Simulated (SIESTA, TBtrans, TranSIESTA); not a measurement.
## Transport through 11 atomic layers of ZnSe(001), Se-terminated, between Al(100) leads (relaxed at zero bias, lead layers held)

Aim: how much does the transmission of 11 atomic layers of ZnSe(001), Se-terminated, between Al(100) leads (relaxed at zero bias, lead layers held) hang on the level of theory, and what does each level cost? The current runs along the third cell vector; the first and last atoms are layers of the leads.

Program: SIESTA 5.4.2, TranSIESTA 5.4.2 and TBtrans 5.4.2. Level of theory: PBE, numerical atomic orbitals (DZP), PseudoDojo norm-conserving files converted to PSML; other levels are named step by step, in the first sound run; inputs show where later runs differ. Results are calculated unless marked as measured.

## 1. Starting point

The cell holds 37 atoms: 26 Al, 6 Se and 5 Zn. Cell: a = 4.040 Å, b = 4.040 Å, c = 41.562 Å, α = 90.0°, β = 90.0°, γ = 90.0°. Regions: left electrode layer, 8 atoms (8 Al); scattering region, 21 atoms (10 Al, 6 Se and 5 Zn); right electrode layer, 8 atoms (8 Al). The structure's axis is c.

## 2. Relaxation with the leads held

Contact distances set the coupling to the leads, so they are relaxed before any transport step; the lead layers are held so that they stay copies of the electrode cell.

Input file RELAX.fdf:

```
SystemLabel RELAX
NumberOfAtoms 37
NumberOfSpecies 3
%block ChemicalSpeciesLabel
  1 13 Al
  2 34 Se
  3 30 Zn
%endblock ChemicalSpeciesLabel
LatticeConstant 1.0 Ang
%block LatticeVectors
  4.040000 0.000000 0.000000
  0.000000 4.040000 0.000000
  0.000000 0.000000 41.561637
%endblock LatticeVectors
AtomicCoordinatesFormat Ang
%block AtomicCoordinatesAndAtomicSpecies
  0.000000 0.000000 1.010000 1
  2.020000 2.020000 1.010000 1
  2.020000 0.000000 3.030000 1
  0.000000 2.020000 3.030000 1
  0.000000 0.000000 5.050000 1
  2.020000 2.020000 5.050000 1
  2.020000 0.000000 7.070000 1
  0.000000 2.020000 7.070000 1
  0.000000 0.000000 9.090000 1
  2.020000 2.020000 9.090000 1
  2.020000 0.000000 11.110000 1
  0.000000 2.020000 11.110000 1
  0.000000 0.000000 12.565919 2
  2.020000 0.000000 14.006899 3
  2.020000 2.020000 15.447879 2
  0.000000 2.020000 16.888859 3
  0.000000 0.000000 18.329838 2
  2.020000 0.000000 19.770818 3
  2.020000 2.020000 21.211798 2
  0.000000 2.020000 22.652778 3
  0.000000 0.000000 24.093758 2
  2.020000 0.000000 25.534738 3
  2.020000 2.020000 26.975718 2
  2.020000 0.000000 28.431637 1
  0.000000 2.020000 28.431637 1
  0.000000 0.000000 30.451637 1
  2.020000 2.020000 30.451637 1
  2.020000 0.000000 32.471637 1
  0.000000 2.020000 32.471637 1
  0.000000 0.000000 34.491637 1
  2.020000 2.020000 34.491637 1
  2.020000 0.000000 36.511637 1
  0.000000 2.020000 36.511637 1
  0.000000 0.000000 38.531637 1
  2.020000 2.020000 38.531637 1
  2.020000 0.000000 40.551637 1
  0.000000 2.020000 40.551637 1
%endblock AtomicCoordinatesAndAtomicSpecies
XC.Functional GGA
XC.Authors PBE
PAO.BasisSize DZP
PAO.EnergyShift 0.01 Ry
PAO.SplitNorm 0.15
Mesh.Cutoff 250 Ry
ElectronicTemperature 800 K
Spin non-polarized
MaxSCFIterations 70
SCF.MustConverge true
SCF.DM.Tolerance 0.001
SCF.H.Tolerance 0.01 eV
SCF.Mixer.Method Pulay
SCF.Mixer.Weight 0.05
SCF.Mixer.History 10
WriteMullikenPop 1
%block kgrid.MonkhorstPack
  4 0 0 0.0
  0 4 0 0.0
  0 0 1 0.0
%endblock kgrid.MonkhorstPack
Diag.ParallelOverK true
MD.TypeOfRun Broyden
MD.Steps 16
MD.MaxForceTol 0.08 eV/Ang
MD.MaxDispl 0.15 Ang
Geometry.Must.Converge false
WriteForces true
WriteMDXmol true
%block Geometry.Constraints
  atom [1 -- 8]
  atom [30 -- 37]
%endblock Geometry.Constraints
```

Started as:

```
$ OMP_NUM_THREADS=1 mpirun -n 4 siesta RELAX.fdf > relax.out
```

Output:

```text
[set-up: chosen lines alone; mixer, timer, moment and ruler lines and repeats of a warning are left out throughout]
                           *  WELCOME TO SIESTA  *
reinit: Reading from file RELAX.fdf
reinit: System Label: RELAX
Semicore shell(s) with 10 electrons included in the valence for Se
Semicore shell(s) with  8 electrons included in the valence for Zn
%block PAO.Basis                 # Define Basis set
# WARNING: This information might be incomplete!
Al                    2                    # Species label, number of l-shells
 n=3   0   2                         # n, l, Nzeta
   6.130      4.449
   1.000      1.000
 n=3   1   2 P   1                   # n, l, Nzeta, Polarization, NzetaPol
   7.969      5.883
   1.000      1.000
Se                    4                    # Species label, number of l-shells
 n=4   0   2                         # n, l, Nzeta
   4.566      3.195
   1.000      1.000
 n=4   1   2                         # n, l, Nzeta
   5.831      4.139
   1.000      1.000
 n=3   2   1                         # n, l, Nzeta
   2.360
   1.000
 n=4   2   1                         # n, l, Nzeta
   5.831
   1.000
Zn                    5                    # Species label, number of l-shells
 n=3   0   1                         # n, l, Nzeta
   2.063
   1.000
 n=4   0   2                         # n, l, Nzeta
   5.524      3.917
   1.000      1.000
 n=3   1   1                         # n, l, Nzeta
   2.281
   1.000
 n=4   1   1                         # n, l, Nzeta
   5.524
   1.000
 n=3   2   2                         # n, l, Nzeta
   3.525      2.132
   1.000      1.000
%endblock PAO.Basis
siesta: System type = bulk
initatomlists: Number of atoms, orbitals, and projectors:     37   541   666
redata: Spin configuration                          = none
redata: Mesh Cutoff                                 =   250.0000 Ry
redata: Max. number of SCF Iter                     =       70
Total number of electrons:   274.000000
siesta: k-grid: Number of k-points = 11
  [ 1 -- 8 ]
  [ 30 -- 37 ]
                        Begin Broyden opt. move =      0
Attempting to read DM from file... Failed...
InitMesh: MESH = 40 x 40 x 400 = 640000
InitMesh: Mesh cutoff (required, used) =   250.000   255.998 Ry
[...]
iscf     Eharris(eV)        E_KS(eV)     FreeEng(eV)     dDmax    Ef(eV) dHmax(eV)
   scf:    1    34884.865965   -21651.474421   -21652.408976  1.462956 -1.312065**********
   scf:    2   493606.815921    91687.372069    91687.237556 72.106800-26.506596**********
   scf:    3   -31723.963305    20311.916554    20311.759884 70.776892 -4.419597**********
   scf:    4     2490.217227    11233.825542    11233.650108  0.493658 -3.548570**********
   scf:    5    14149.644080    12687.263202    12687.114755  0.041203 -3.706971**********
   scf:    6    -3314.079528   -42873.251785   -42873.445645  5.235852 -3.418157630.358239
   scf:    7   881516.595131   286270.940843   286270.703897 17.943664 -5.230468**********
   scf:    8   410998.770125   347310.571255   347310.338609  3.167289 -6.515056**********
   scf:    9   344804.799839   346055.143292   346054.962306  0.648344 -6.317274**********
   scf:   10   143365.839332   240168.952132   240168.754164 11.669795 -3.473064**********
   scf:   11   188786.978281   213914.653223   213914.400884  2.517701 -3.526402**********
   scf:   12   -17629.843966    85754.571993    85754.310014  6.648076 -3.419500**********
[... 215 or more further cycles, with the geometry moves between them ...]
   scf:    3   -56612.373101   -49786.653090   -49786.862845 16.492429 -3.398740 65.268189
   scf:    4   -49855.931838   -49851.817739   -49851.996619  0.163081 -3.589482 17.296919
   scf:    5   -49859.933793   -49858.073274   -49858.258971  0.013769 -3.594923  4.333188
   scf:    6   -49858.505746   -49858.348356   -49858.534251  0.003906 -3.603666  2.005276
   scf:    7   -49858.420435   -49858.388353   -49858.574071  0.004126 -3.609640  1.418795
   scf:    8   -49858.440541   -49858.424832   -49858.610026  0.008172 -3.624179  0.381718
   scf:    9   -49858.423571   -49858.426955   -49858.611901  0.003408 -3.630893  0.195387
   scf:   10   -49858.426263   -49858.427378   -49858.612463  0.001500 -3.628420  0.102464
   scf:   11   -49858.427616   -49858.427579   -49858.612653  0.000423 -3.629315  0.021888
   scf:   12   -49858.427607   -49858.427597   -49858.612660  0.000194 -3.629561  0.010918
   scf:   13   -49858.427564   -49858.427584   -49858.612665  0.000160 -3.629486  0.010026
   scf:   14   -49858.427607   -49858.427596   -49858.612667  0.000069 -3.629607  0.001943
SCF Convergence by DM+H criterion
max |DM_out - DM_in|         :     0.0000690654
max |H_out - H_in|      (eV) :     0.0019429444
SCF cycle converged after 14 iterations
[...]
siesta: E_KS(eV) =           -49858.4276
[...]
Max    0.076936    constrained
[...]
outcoor: Relaxed atomic coordinates (Ang):
[...]
siesta: Final energy (eV):
siesta:  Band Struct. =   -8655.189319
siesta:       Kinetic =   26073.225864
siesta:       Hartree =  193252.101748
siesta:         Edftu =       0.000000
siesta:       Eso     =       0.000000
siesta:    Ext. field =       0.000000
siesta:         Exch. =   -7315.185185
siesta:         Corr. =    -475.988231
siesta:     Bulk bias =       0.000000
siesta:   Exch.-corr. =   -7791.173416
siesta:  Ion-electron = -414224.660379
siesta:       Ion-ion =  152832.078587
siesta:       Ekinion =       0.000000
siesta: D3 dispersion =       0.000000
siesta:         Total =  -49858.427596
siesta:         Fermi =      -3.629607
[...]
WARNING: BASIS_ENTHALPY and BASIS_HARRIS_ENTHALPY files are deprecated. They will be removed in future releases.
[...]
Job completed
Job completed
```

Wall time 24 min (4 MPI ranks of Arm Neoverse V1, shared host); peak memory 1.7 GiB.

Relaxation path:

| step | energy less that of the first step (eV) |
| --- | --- |
| 1 | 0.0000 |
| 2 | -0.7902 |
| 3 | -1.9113 |
| 4 | -1.8942 |
| 5 | -2.2243 |
| 6 | -2.2788 |
| 7 | -2.3792 |
| 8 | -2.4071 |
| 9 | -2.4432 |
| 10 | -2.4445 |

The atoms that moved most (Å):

| atom | dx | dy | dz | length |
| --- | --- | --- | --- | --- |
| Al24 | 0.000 | 0.000 | 0.433 | 0.433 |
| Al11 | 0.000 | 0.000 | -0.419 | 0.419 |
| Zn14 | 0.000 | 0.000 | 0.254 | 0.254 |
| Al25 | 0.000 | 0.000 | 0.247 | 0.247 |
| Zn22 | 0.000 | 0.000 | -0.246 | 0.246 |
| Se13 | 0.000 | 0.000 | 0.238 | 0.238 |
| Al12 | 0.000 | 0.000 | -0.234 | 0.234 |
| Se23 | 0.000 | 0.000 | -0.226 | 0.226 |

The relaxed structure:

```xyz
37
Lattice="4.0400 0.0000 0.0000 0.0000 4.0400 0.0000 0.0000 0.0000 41.5616" Properties=species:S:1:pos:R:3 pbc="T T T"
Al    0.0000    0.0000    1.0100
Al    2.0200    2.0200    1.0100
Al    2.0200    0.0000    3.0300
Al    0.0000    2.0200    3.0300
Al    0.0000    0.0000    5.0500
Al    2.0200    2.0200    5.0500
Al    2.0200    0.0000    7.0700
Al    0.0000    2.0200    7.0700
Al    0.0000    0.0000    8.9078
Al    2.0200    2.0200    8.9558
Al    2.0200    0.0000   10.6908
Al    0.0000    2.0200   10.8758
Se    0.0000    0.0000   12.8037
Zn    2.0200    0.0000   14.2608
Se    2.0200    2.0200   15.6423
Zn    0.0000    2.0200   17.0212
Se    0.0000    0.0000   18.3983
Zn    2.0200    0.0000   19.7728
Se    2.0200    2.0200   21.1480
Zn    0.0000    2.0200   22.5253
Se    0.0000    0.0000   23.9054
Zn    2.0200    0.0000   25.2890
Se    2.0200    2.0200   26.7494
Al    2.0200    0.0000   28.8644
Al    0.0000    2.0200   28.6784
Al    0.0000    0.0000   30.6131
Al    2.0200    2.0200   30.6663
Al    2.0200    0.0000   32.5436
Al    0.0000    2.0200   32.5489
Al    0.0000    0.0000   34.4916
Al    2.0200    2.0200   34.4916
Al    2.0200    0.0000   36.5116
Al    0.0000    2.0200   36.5116
Al    0.0000    0.0000   38.5316
Al    2.0200    2.0200   38.5316
Al    2.0200    0.0000   40.5516
Al    0.0000    2.0200   40.5516
```

Numbers from this step:

```
free energy                            : -49858.6127 eV
Fermi energy                           : -3.630 eV
orbitals                               : 541
largest force component on a free atom : 0.07694 eV/Å
geometry steps                         : 11
```

The path lists 10 of the run's 11 geometries; the energy of the last one is missing from the table. From the first geometry to the last the energy changes by -2.45 eV.

## 3. One principal layer of the lead

This step: PBE, numerical atomic orbitals (DZP), PseudoDojo norm-conserving files converted to PSML; periodic bulk run (SIESTA 5.4.2).

System of this step: principal layer of the lead. The structure is cubic, space group Fm-3m (No. 225). The conventional cell has a = 4.040 Å, b = 4.040 Å, c = 4.040 Å, α = 90.00°, β = 90.00°, γ = 90.00°. Al has 12 Al at 2.86 Å nearest.

First the electrode alone: a periodic run of one principal layer, saved for the self-energies. Its Fermi level is the reference for all that follows.

Input file ELEC.fdf:

```
SystemLabel ELEC
NumberOfAtoms 8
NumberOfSpecies 3
%block ChemicalSpeciesLabel
  1 13 Al
  2 34 Se
  3 30 Zn
%endblock ChemicalSpeciesLabel
LatticeConstant 1.0 Ang
%block LatticeVectors
  4.040000 0.000000 0.000000
  0.000000 4.040000 0.000000
  0.000000 0.000000 8.080000
%endblock LatticeVectors
AtomicCoordinatesFormat Ang
%block AtomicCoordinatesAndAtomicSpecies
  0.000000 0.000000 1.010000 1
  2.020000 2.020000 1.010000 1
  2.020000 0.000000 3.030000 1
  0.000000 2.020000 3.030000 1
  0.000000 0.000000 5.050000 1
  2.020000 2.020000 5.050000 1
  2.020000 0.000000 7.070000 1
  0.000000 2.020000 7.070000 1
%endblock AtomicCoordinatesAndAtomicSpecies
XC.Functional GGA
XC.Authors PBE
PAO.BasisSize DZP
PAO.EnergyShift 0.01 Ry
PAO.SplitNorm 0.15
Mesh.Cutoff 300 Ry
ElectronicTemperature 300 K
Spin non-polarized
MaxSCFIterations 200
SCF.MustConverge true
SCF.DM.Tolerance 0.0001
SCF.H.Tolerance 0.001 eV
SCF.Mixer.Method Pulay
SCF.Mixer.Weight 0.05
SCF.Mixer.History 10
WriteMullikenPop 1
%block kgrid.MonkhorstPack
  6 0 0 0.0
  0 6 0 0.0
  0 0 12 0.0
%endblock kgrid.MonkhorstPack
Diag.ParallelOverK true
TS.HS.Save true
TS.DE.Save true
```

Started as:

```
$ OMP_NUM_THREADS=1 mpirun -n 4 siesta ELEC.fdf > dzp.lead.out
```

Output:

```text
[set-up: chosen lines alone; mixer, timer, moment and ruler lines and repeats of a warning are left out throughout]
                           *  WELCOME TO SIESTA  *
reinit: Reading from file ELEC.fdf
reinit: System Label: ELEC
Semicore shell(s) with 10 electrons included in the valence for Se
Semicore shell(s) with  8 electrons included in the valence for Zn
%block PAO.Basis                 # Define Basis set
# WARNING: This information might be incomplete!
Al                    2                    # Species label, number of l-shells
 n=3   0   2                         # n, l, Nzeta
   6.130      4.449
   1.000      1.000
 n=3   1   2 P   1                   # n, l, Nzeta, Polarization, NzetaPol
   7.969      5.883
   1.000      1.000
Se                    4                    # Species label, number of l-shells
 n=4   0   2                         # n, l, Nzeta
   4.566      3.195
   1.000      1.000
 n=4   1   2                         # n, l, Nzeta
   5.831      4.139
   1.000      1.000
 n=3   2   1                         # n, l, Nzeta
   2.360
   1.000
 n=4   2   1                         # n, l, Nzeta
   5.831
   1.000
Zn                    5                    # Species label, number of l-shells
 n=3   0   1                         # n, l, Nzeta
   2.063
   1.000
 n=4   0   2                         # n, l, Nzeta
   5.524      3.917
   1.000      1.000
 n=3   1   1                         # n, l, Nzeta
   2.281
   1.000
 n=4   1   1                         # n, l, Nzeta
   5.524
   1.000
 n=3   2   2                         # n, l, Nzeta
   3.525      2.132
   1.000      1.000
%endblock PAO.Basis
siesta: System type = bulk
initatomlists: Number of atoms, orbitals, and projectors:      8   104   144
redata: Spin configuration                          = none
redata: Mesh Cutoff                                 =   300.0000 Ry
redata: Max. number of SCF Iter                     =      200
Total number of electrons:    24.000000
siesta: k-grid: Number of k-points = 240
Attempting to read DM from file... Failed...
InitMesh: MESH = 48 x 48 x 90 = 207360
InitMesh: Mesh cutoff (required, used) =   300.000   342.897 Ry
[...]
iscf     Eharris(eV)        E_KS(eV)     FreeEng(eV)     dDmax    Ef(eV) dHmax(eV)
   scf:    1     -481.147680     -503.928052     -503.934870  1.649120 -4.636061  0.067305
   scf:    2     -503.929862     -503.928957     -503.935761  0.001825 -4.638012  0.063759
   scf:    3     -503.944766     -503.937047     -503.943598  0.031356 -4.674405  0.000718
   scf:    4     -503.937047     -503.937047     -503.943599  0.000088 -4.674421  0.000393
SCF Convergence by DM+H criterion
max |DM_out - DM_in|         :     0.0000877508
max |H_out - H_in|      (eV) :     0.0003925654
SCF cycle converged after 4 iterations
[...]
siesta: E_KS(eV) =             -503.9370
[...]
Max    0.000103    constrained
[...]
siesta: Final energy (eV):
siesta:  Band Struct. =    -218.885839
siesta:       Kinetic =     184.733622
siesta:       Hartree =       0.758902
siesta:         Edftu =       0.000000
siesta:       Eso     =       0.000000
siesta:    Ext. field =       0.000000
siesta:         Exch. =    -201.165677
siesta:         Corr. =     -34.619738
siesta:     Bulk bias =       0.000000
siesta:   Exch.-corr. =    -235.785414
siesta:  Ion-electron =    -168.998655
siesta:       Ion-ion =    -284.645500
siesta:       Ekinion =       0.000000
siesta: D3 dispersion =       0.000000
siesta:         Total =    -503.937047
siesta:         Fermi =      -4.674421
[...]
WARNING: BASIS_ENTHALPY and BASIS_HARRIS_ENTHALPY files are deprecated. They will be removed in future releases.
[...]
Mulliken Atomic Populations:
Atom #   charge [q] valence [e]  Species
     1     0.000000    3.000000  Al
     2     0.000000    3.000000  Al
     3     0.000000    3.000000  Al
     4    -0.000000    3.000000  Al
     5     0.000000    3.000000  Al
     6    -0.000000    3.000000  Al
     7    -0.000000    3.000000  Al
     8    -0.000000    3.000000  Al
--------------------
 Total    -0.000000
[...]
Job completed
Job completed
```

It took 21 s on 4 MPI ranks; peak memory 1 GiB.

This step gave:

- free energy: -503.9436 eV
- Fermi energy: -4.674 eV
- orbitals: 104
- largest coupling past the next principal layer: 0 eV

SIESTA lists orbital radii in bohr. The longest on the lead's atoms, 7.97 bohr, is 4.22 Å, so two such orbitals overlap up to 8.43 Å; the nearest atoms of layers two apart are 10.30 Å apart. The projectors of the pseudopotentials let the Hamiltonian reach a little farther than the overlap.

The open system couples each principal layer to its neighbours alone. The stored Hamiltonian has no element past the next layer.

(Part 1 of 4 ends here.)

[Logs are printed without paths, hosts, clocks, repeated set-up lines and the standing remarks that a program may print on its own settings, such as how far it seeks lower states.]

[Hosts, paths, dates, database ids (printed as entryN), source tags and the programs' standing remarks are cut or masked in the printed files.]

[The hand estimate by Mott's formula is printed only where it lies within 25 % of the full integral.]
